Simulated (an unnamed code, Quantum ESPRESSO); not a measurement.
# Evanescent states of CaTiO3, cubic perovskite type, lattice constant set to 3.908 Å, part 4 of 4

Aim: how fast states decay in the gap of CaTiO3, cubic perovskite type, lattice constant set to 3.908 Å.

Quantum ESPRESSO 7.5; plane-wave DFT, LDA, GBRV ultrasoft pseudopotentials; cross-check by the unnamed code with PAW datasets.

So far. Step 2 (Ground state): The run needed 12 iterations to bring the estimated error under 1e-09 Ry.

### Step 5. Cross-check with the unnamed code

A second code with its own PAW datasets, on the same atoms.

Level of this step: plane-wave DFT, LDA, unnamed-code PAW (unnamed code).

Input file input.yaml:

```yaml
crystal:
  lattice:
    - [3.908, 0.0, 0.0]
    - [0.0, 3.908, 0.0]
    - [0.0, 0.0, 3.908]
  atoms:
    - { symbol: Ca, position: [0.0, 0.0, 0.0] }
    - { symbol: O, position: [0.5, 0.5, 0.0] }
    - { symbol: Ti, position: [0.5, 0.5, 0.5] }
    - { symbol: O, position: [0.5, 0.0, 0.5] }
    - { symbol: O, position: [0.0, 0.5, 0.5] }
kpoints:
  mp_grid: { grid: [6, 6, 6] }
hamiltonian:
  xc: lda
scf:
  occupations: { method: fixed }
  convergence: { dr2_threshold: 1.0e-09 }
output:
  transmission:
    leads: [[0, 0]]
    kpoints: [[0, 0], [0.5, 0], [0.5, 0.5], [0.25, 0]]
    e_range: [-2.04, 4.93]
    de: 0.17
```

The run is started by

```sh
> dft run input.yaml --threads 2 --pin off --max-ram 4096MiB --backend cpu --events-out ev --progress --plain --runs-dir out
```

Numbers of over 12 decimals in the logs are rounded to 6 here.

The program printed:

```text
Engine: dft, x86_64-unknown-linux-gnu
Pseudopotentials: kind: paw
Pseudopotential: Ca, paw, valence charge 10, recommended cutoff 420 eV (normal), Ca.paw
Pseudopotential: O, paw, valence charge 6, recommended cutoff 420 eV (normal), O.paw
Pseudopotential: Ti, paw, valence charge 12, recommended cutoff 420 eV (normal), Ti.paw
Functional definition: SPW92
  exchange = slater_x
  correlation = pw_c
Crystal: 5 atoms, lattice volume = 59.685 Å³
Basis set: ecut = 420 eV, 1189 PW (Γ)
Bands: 25, of which v1, the nominal top of the filled ones, is band 20 counted from 1 (19 counted from 0)
Symmetry: 48 space group operations
Space group: Pm-3m (ITA 221), of the structure as read, at distance tolerance 3.9e-5 Å
k-points: 20 of 216
Non-local potential: Ca, projectors of the file, l = 0: 3, l = 1: 2, l = 2: 2
Non-local potential: O, projectors of the file, l = 0: 2, l = 1: 2, l = 2: 1
Non-local potential: Ti, projectors of the file, l = 0: 3, l = 1: 2, l = 2: 3, l = 3: 1
PAW form: soft (Blöchl's): semilocal exchange-correlation on the pseudo side does not see the compensation charge
PAW frozen core: Ca, regenerated for the run's functional, and the local potential with it (the file was generated under x = pbe(κ = 0.804, μ = 0.219515), c = pbe(β = 0.066725))
PAW frozen core: O, regenerated for the run's functional, and the local potential with it (the file was generated under x = pbe(κ = 0.804, μ = 0.219515), c = pbe(β = 0.066725))
PAW frozen core: Ti, regenerated for the run's functional, and the local potential with it (the file was generated under x = pbe(κ = 0.804, μ = 0.219515), c = pbe(β = 0.066725))
PAW one-centre angular grid: Ca, 110 points (default); XC on 64 Gauss nodes
PAW one-centre angular grid: O, 110 points (default); XC on 64 Gauss nodes
PAW one-centre angular grid: Ti, 590 points (default); XC on 64 Gauss nodes
Initial density: superposition of atomic densities (neutral atoms: chi_scale 0, normalization atom), corrected by the library's trained network
Initial wavefunctions: pseudopotential atomic-orbital guess
Functional: x = slater, c = lda
SCF iter   1: F=—  HF=-5897.135463 eV  |F-HF|=—  |Δ(HF+E_count)|=         —  Δρ=2.02e-2  dr2=2.34e-1  ethr=1.77e-3  ⟨swp⟩=4.4  Hψ=2132  notcnv=0  defer=44
preconditioner: auto → Resta (q_TF=auto, 2.552 Å⁻¹)  ε∞=5.2  [insulator: Δε(μ)=1.474 eV  Ē_g=12.881 eV  n_scr=18 (ndim 8)  ℏωp=26.3 eV  f_vac=0.002  ε∞_Penn≈5.2]
SCF iter   2: F=—  HF=-5897.097013 eV  |F-HF|=—  |Δ(HF+E_count)|=   3.85e-2  Δρ=1.08e-2  dr2=5.45e-2  ethr=5.85e-4  ⟨swp⟩=2.0  Hψ=909  notcnv=0  defer=44
SCF iter   3: F=—  HF=-5897.086181 eV  |F-HF|=—  |Δ(HF+E_count)|=   1.08e-2  Δρ=3.04e-3  dr2=4.07e-3  ethr=1.36e-4  ⟨swp⟩=2.2  Hψ=720  notcnv=0  defer=47
SCF iter   4: F=—  HF=-5897.085045 eV  |F-HF|=—  |Δ(HF+E_count)|=   1.14e-3  Δρ=7.66e-4  dr2=2.48e-4  ethr=1.02e-5  ⟨swp⟩=2.5  Hψ=826  notcnv=0  defer=53
SCF iter   5: F=—  HF=-5897.085006 eV  |F-HF|=—  |Δ(HF+E_count)|=   3.86e-5  Δρ=1.00e-4  dr2=6.20e-6  ethr=6.19e-7  ⟨swp⟩=2.2  Hψ=850  notcnv=0  defer=31
SCF iter   6: F=—  HF=-5897.085006 eV  |F-HF|=—  |Δ(HF+E_count)|=   2.21e-8  Δρ=2.88e-5  dr2=4.30e-7  ethr=1.55e-8  ⟨swp⟩=2.1  Hψ=649  notcnv=0  defer=24
SCF iter   7: F=—  HF=-5897.085007 eV  |F-HF|=—  |Δ(HF+E_count)|=   1.22e-6  Δρ=3.98e-6  dr2=1.10e-8  ethr=1.07e-9  ⟨swp⟩=2.2  Hψ=804  notcnv=0  defer=23
SCF iter   8: F=-5897.085007 eV  HF=-5897.085007 eV  |F-HF|=6.21e-10  |Δ(HF+E_count)|=   1.31e-9  Δρ=1.34e-6  dr2=9.40e-10  ethr=2.50e-12  ⟨swp⟩=8.9  Hψ=2065  notcnv=0
SCF 1 converged in 8 iterations: F = -5897.085007 eV  dr2 = 9.40e-10
  greatest PAW one-centre occupation: 0.999 electrons in one spin orbital (limit 2), on the Ti atom at site 2 (counted from 0), in its partial waves of l = 0
transmission: 6 of 24 steps passed
transmission: 12 of 24 steps passed
transmission: 18 of 24 steps passed
transmission: 24 of 24 steps passed
SCF converged after 8 iterations
Free energy (F): -5897.085007 eV
Harris-Foulkes:  -5897.085007 eV  (|F-HF|=6.21e-10)
Internal energy: -5897.085007 eV  (E = F + TS)
E sigma→0 (E₀):  -5897.085007 eV
Fermi energy:    8.483897 eV
--- Per-component energies (eV) ---
  E_band       = -308.241828
  E_kinetic    = 1069.551094
  E_local      = -2508.768748  (includes V_loc(G=0)·N_el)
  E_nonlocal   = 221.575064
  E_hartree    = 912.722368
  E_xc         = -451.080555
  E_vxc        = -573.566968  (∫ρ·V_xc dr)
  E_paw        = -2252.909074  (= ΣΔE_a)
  E_vpaw       = -342.485163  (= ΣTr[D̂ρ^β])
  E_aug_tail   = 0.007680  (compensation charges beyond the density's cutoff)
  E_ewald      = -2889.082715
  E_core_change = 0.899881  (= ΣΔE_core)
  E_smearing   = -0.000000  (= −TS)
  E_closure    = -0.000000  (closes the sum)
  Σ components = -5897.085007   (vs F -5897.085007, Δ=0.00e0)
--- Band table (eV; the first three rows and the last of 20) ---
  k-point 0: bands = [... 16 lower, 7.3317, 8.0108, 8.0108, 8.0108, 10.2303, 10.2303, 10.2303, 12.7406, ... 1 higher]
  k-point 1: bands = [... 16 lower, 7.1120, 7.2149, 7.8834, 7.8834, 10.2734, 10.8142, 10.8142, 12.7720, ... 1 higher]
  k-point 2: bands = [... 16 lower, 6.3219, 6.7267, 7.7697, 7.7697, 10.3637, 11.7574, 11.7574, 12.7879, ... 1 higher]
  k-point 19: bands = [... 16 lower, 4.2572, 8.4839, 8.4839, 8.4839, 12.8203, 12.8203, 12.8203, 14.0392, ... 1 higher]
--- Transmission ---
  basis      : 137 plane waves across, 6 finite elements along
  points     : 4, as listed
  energies   : 42 from -2.040000 to 4.930000 eV about the Fermi level, 0.170000 eV apart; the leads are filled to 0.873183 eV, and channels, transmission and decay are at 0.850000 eV
  crystal 0  : Ca1O3Ti1, at the sites [0, 0], period 3.9080 Å: whole cells are its period
    offset         : up to 0.0000 Å between an atom of the period and one for which it stands
    channels       : 0.000000e0 a spin
    conductance    : none, the energies end too early or step too widely for 300 K: set another output.transmission.e_range or a lower de, or, where they end at an eighth of basis.ecutwfc, a higher one
    slowest decay  : 0.2428 /Å at (0.0000, 0.0000)
```

Run time: 16 s. Hardware: 2 threads of Intel Xeon Platinum 8488C (Sapphire Rapids), shared host; peak memory 0.49 GiB; 21 s of CPU time.

This step gave:

* free energy: -5897.0850 eV
* gap by band count: 1.746 eV
* symmetry operations: 48
* slowest decay at the grid energy nearest mid-gap: 0.2428 Å⁻¹
* peak of the smallest κ at the zone centre: 0.2428 Å⁻¹
* peak of the smallest κ at (1/2, 0): 0.2778 Å⁻¹
* peak of the smallest κ at (1/2, 1/2): 0.3406 Å⁻¹
* peak of the smallest κ at (1/4, 0): 0.2691 Å⁻¹
* valence top, on the run's zero: 8.484 eV

K across = (0, 0) in the cell's reciprocal vectors; values within 0.0025 1/Å of each other count once, columns are sorted by size at each energy, a dash where no further value was kept. Table of Im kz of the slowest decaying states by energy, zero at the highest filled level of the SCF mesh:

```csv
energy (eV),decay 1 (Å⁻¹),decay 2 (Å⁻¹),decay 3 (Å⁻¹)
-2.04,0.205,0.417,1.04
-1.70,0.459,1.01,1.20
-1.36,0.490,0.989,0.993
-1.02,0.154,0.186,0.513
-0.68,0.322,0.337,0.529
-0.34,0.0946,0.172,0.390
0.00,0.168,0.241,0.433
0.34,0.209,0.258,0.461
0.68,0.236,0.252,0.478
1.02,0.228,0.254,0.487
1.36,0.180,0.265,0.490
1.53,0.140,0.268,0.489
1.87,0.271,0.483,0.512
2.21,0.269,0.472,0.494
2.55,0.263,0.455,0.472
2.89,0.250,0.431,0.445
3.23,0.230,0.398,0.412
3.57,0.201,0.355,0.372
3.91,0.153,0.176,0.291
4.25,0.0232,0.0778,0.252
4.59,0.161,0.345,0.635
4.93,0.395,0.590,0.670
```

K across = (0, 0) in the cell's reciprocal vectors. Table of Re kz of states that move upwards by energy, zero at the highest filled level of the SCF mesh:

| energy (eV) | channel 1 (Å⁻¹) | channel 2 (Å⁻¹) | channel 3 (Å⁻¹) | channel 4 (Å⁻¹) |
| --- | --- | --- | --- | --- |
| -2.04 | -0.482 | -0.482 | -0.445 | - |
| -1.70 | -0.490 | -0.362 | -0.345 | -0.345 |
| -1.53 | -0.373 | -0.325 | -0.276 | -0.276 |
| -1.19 | -0.250 | -0.103 | -0.0820 | -0.0820 |
| -0.85 | -0.171 | - | - | - |
| -0.68 | -0.432 | -0.432 | -0.123 | - |
| -0.34 | - | - | - | - |
| -0.17 | - | - | - | - |
| 0.00 | - | - | - | - |
| 0.17 | - | - | - | - |
| 0.51 | - | - | - | - |
| 0.68 | - | - | - | - |
| 1.02 | - | - | - | - |
| 1.36 | - | - | - | - |
| 1.53 | - | - | - | - |
| 1.87 | 0.113 | 0.113 | 0.506 | - |
| 2.21 | 0.233 | 0.233 | - | - |
| 2.38 | 0.282 | 0.282 | - | - |
| 2.72 | 0.374 | 0.374 | - | - |
| 3.06 | 0.469 | 0.469 | - | - |
| 3.23 | 0.522 | 0.522 | - | - |
| 3.57 | 0.659 | 0.659 | - | - |
| 3.74 | - | - | - | - |
| 4.08 | - | - | - | - |
| 4.42 | 0.123 | - | - | - |
| 4.59 | 0.0553 | 0.0594 | 0.193 | - |
| 4.93 | 0.111 | 0.235 | 0.276 | 0.333 |

K across = (1/2, 0) in the cell's reciprocal vectors; values within 0.0025 1/Å of each other count once, columns are sorted by size at each energy, a dash where no further value was kept. Table of Im kz of the slowest decaying states by energy, zero at the highest filled level of the SCF mesh:

```
energy (eV)  decay 1 (Å⁻¹)  decay 2 (Å⁻¹)  decay 3 (Å⁻¹)
      -2.04         0.0772          0.302          0.321
      -1.87          0.182          0.201          0.590
      -1.53          0.437          0.661          0.901
      -1.36          0.501          0.687          0.932
      -1.02          0.589          0.726          0.971
      -0.85          0.621          0.741          0.964
      -0.68         0.0825          0.108          0.648
      -0.34          0.180          0.225          0.687
      -0.17          0.206          0.252          0.698
       0.00          0.178          0.227          0.270
       0.17          0.244          0.281          0.310
       0.34          0.257          0.287          0.448
       0.68          0.278          0.285          0.549
       0.85          0.278          0.285          0.556
       1.02          0.266          0.291          0.559
       1.36          0.227          0.300          0.559
       1.53          0.197          0.302          0.555
       1.87         0.0798          0.303          0.542
       2.04          0.302          0.533          0.780
       2.21          0.300          0.522          0.776
       2.55          0.292          0.492          0.765
       2.72          0.287          0.473          0.760
       3.06          0.270          0.421          0.755
       3.23          0.259          0.385          0.765
       3.57          0.230          0.254          0.730
       3.74         0.0768          0.206          0.209
       3.91          0.182          0.328          0.582
       4.25         0.0759          0.201          0.288
       4.42          0.272          0.325          0.397
       4.76          0.354          0.385          0.389
       4.93          0.376          0.382          0.409
```

K across = (1/2, 1/2) in the cell's reciprocal vectors; values within 0.0025 1/Å of each other count once, columns are sorted by size at each energy, a dash where no further value was kept. Table of Im kz of the slowest decaying states by energy, zero at the highest filled level of the SCF mesh:

| energy (eV) | decay 1 (Å⁻¹) | decay 2 (Å⁻¹) | decay 3 (Å⁻¹) |
| --- | --- | --- | --- |
| -2.04 | 0.0721 | 0.703 | 1.10 |
| -1.87 | 0.715 | 1.10 | 1.24 |
| -1.53 | 0.130 | 0.734 | 1.10 |
| -1.36 | 0.168 | 0.742 | 1.10 |
| -1.02 | 0.219 | 0.756 | 1.02 |
| -0.85 | 0.239 | 0.762 | 0.961 |
| -0.68 | 0.255 | 0.767 | 0.888 |
| -0.34 | 0.281 | 0.664 | 0.775 |
| -0.17 | 0.292 | 0.416 | 0.779 |
| 0.00 | 0.0258 | 0.0877 | 0.301 |
| 0.17 | 0.190 | 0.309 | 0.553 |
| 0.34 | 0.265 | 0.316 | 0.689 |
| 0.68 | 0.327 | 0.370 | 0.787 |
| 0.85 | 0.332 | 0.411 | 0.788 |
| 1.02 | 0.335 | 0.448 | 0.788 |
| 1.36 | 0.339 | 0.512 | 0.786 |
| 1.53 | 0.340 | 0.540 | 0.785 |
| 1.87 | 0.340 | 0.590 | 0.782 |
| 2.04 | 0.339 | 0.611 | 0.779 |
| 2.21 | 0.337 | 0.629 | 0.777 |
| 2.55 | 0.331 | 0.656 | 0.770 |
| 2.72 | 0.327 | 0.665 | 0.767 |
| 3.06 | 0.317 | 0.673 | 0.759 |
| 3.23 | 0.310 | 0.593 | 0.673 |
| 3.57 | 0.293 | 0.296 | 0.615 |
| 3.74 | 0.283 | 0.530 | 0.659 |
| 3.91 | 0.272 | 0.404 | 0.652 |
| 4.25 | 0.243 | 0.635 | 0.711 |
| 4.42 | 0.135 | 0.226 | 0.277 |
| 4.76 | 0.180 | 0.240 | 0.505 |
| 4.93 | 0.147 | 0.246 | 0.539 |

K across = (1/4, 0) in the cell's reciprocal vectors; values within 0.0025 1/Å of each other count once, columns are sorted by size at each energy, a dash where no further value was kept. The Im kz of the slowest decaying states by energy, zero at the highest filled level of the SCF mesh:

```
energy (eV)  decay 1 (Å⁻¹)  decay 2 (Å⁻¹)  decay 3 (Å⁻¹)
      -2.04          0.322          0.795          0.927
      -1.87          0.264          0.737          0.824
      -1.53          0.400          0.404          0.482
      -1.36         0.0398          0.503          0.589
      -1.02          0.542          0.633          0.688
      -0.85          0.456          0.675          0.717
      -0.68          0.210          0.706          0.739
      -0.34          0.159          0.206          0.365
      -0.17          0.190          0.237          0.398
       0.00          0.213          0.256          0.420
       0.17          0.231          0.268          0.435
       0.34          0.246          0.273          0.445
       0.68          0.269          0.456          0.793
       0.85          0.261          0.278          0.457
       1.02          0.248          0.284          0.456
       1.36          0.205          0.294          0.446
       1.53          0.170          0.298          0.438
       1.87          0.301          0.413          0.744
       2.04          0.302          0.396          0.734
       2.21          0.302          0.373          0.722
       2.55          0.303          0.307          0.696
       2.72          0.231          0.326          0.589
       3.06          0.246          0.381          0.531
       3.23          0.242          0.392          0.630
       3.57          0.218          0.395          0.589
       3.74         0.0788          0.199          0.390
       3.91          0.156          0.174          0.181
       4.25         0.0682          0.270          0.285
       4.42          0.306          0.321          0.441
       4.76          0.244          0.350          0.357
       4.93          0.181          0.289          0.370
```

### Step 6. Worked from the printed numbers

T falls as exp(−2κd). With κ = 0.241 1/Å, 10 Å of barrier pass exp(−2 × 0.241 × 10) = 0.0081 of that channel, interfaces aside.

### Step 7. What came out

```json
{
 "gap on the SCF mesh": "1.75 eV",
 "smallest κ at mid-gap among the four k points, at the zone centre": "0.241 Å⁻¹",
 "peak of the smallest κ in the stop band at the zone centre": "0.243 Å⁻¹",
 "peak of the smallest κ in the stop band at (1/2, 0)": "0.278 Å⁻¹",
 "peak of the smallest κ in the stop band at (1/2, 1/2)": "0.341 Å⁻¹",
 "peak of the smallest κ in the stop band at (1/4, 0)": "0.270 Å⁻¹",
 "energy of the peak at the zone centre, over the highest filled level": "0.85 eV",
 "peak at the zone centre by the unnamed code": "0.243 Å⁻¹"
}
```

With a gap of 1.75 eV on the mesh, the smallest κ at mid-gap among the four k points, at the zone centre is 0.241 Å⁻¹ (LDA, GBRV ultrasoft). For a barrier with the Fermi level at mid-gap the slowest state found, at the zone centre, loses a factor of ten in probability every 4.8 Å or so. Stop bands away from the zone centre are mostly wider than the gap, so their peaks can lie above the conduction bottom. At the zone centre pwcond's peak is 0.243 and the unnamed code's 0.243 1/Å, 0 % apart. A semilocal gap is too small, often by a third to a half and by more in narrow-gap crystals, so real barriers decay faster.

[Logs are printed without paths, hosts, clocks, repeated set-up lines and the standing remarks that a program may print on its own settings, such as how far it seeks lower states.]

[Hosts, paths, dates, database ids (printed as entryN), source tags and the programs' standing remarks are cut or masked in the printed files.]

[Maps of the electrostatic potential energy from the unnamed code leave out the sawtooth potential of an applied field or a dipole correction, so their vacuum need not be flat; planar profiles and work functions include it.]
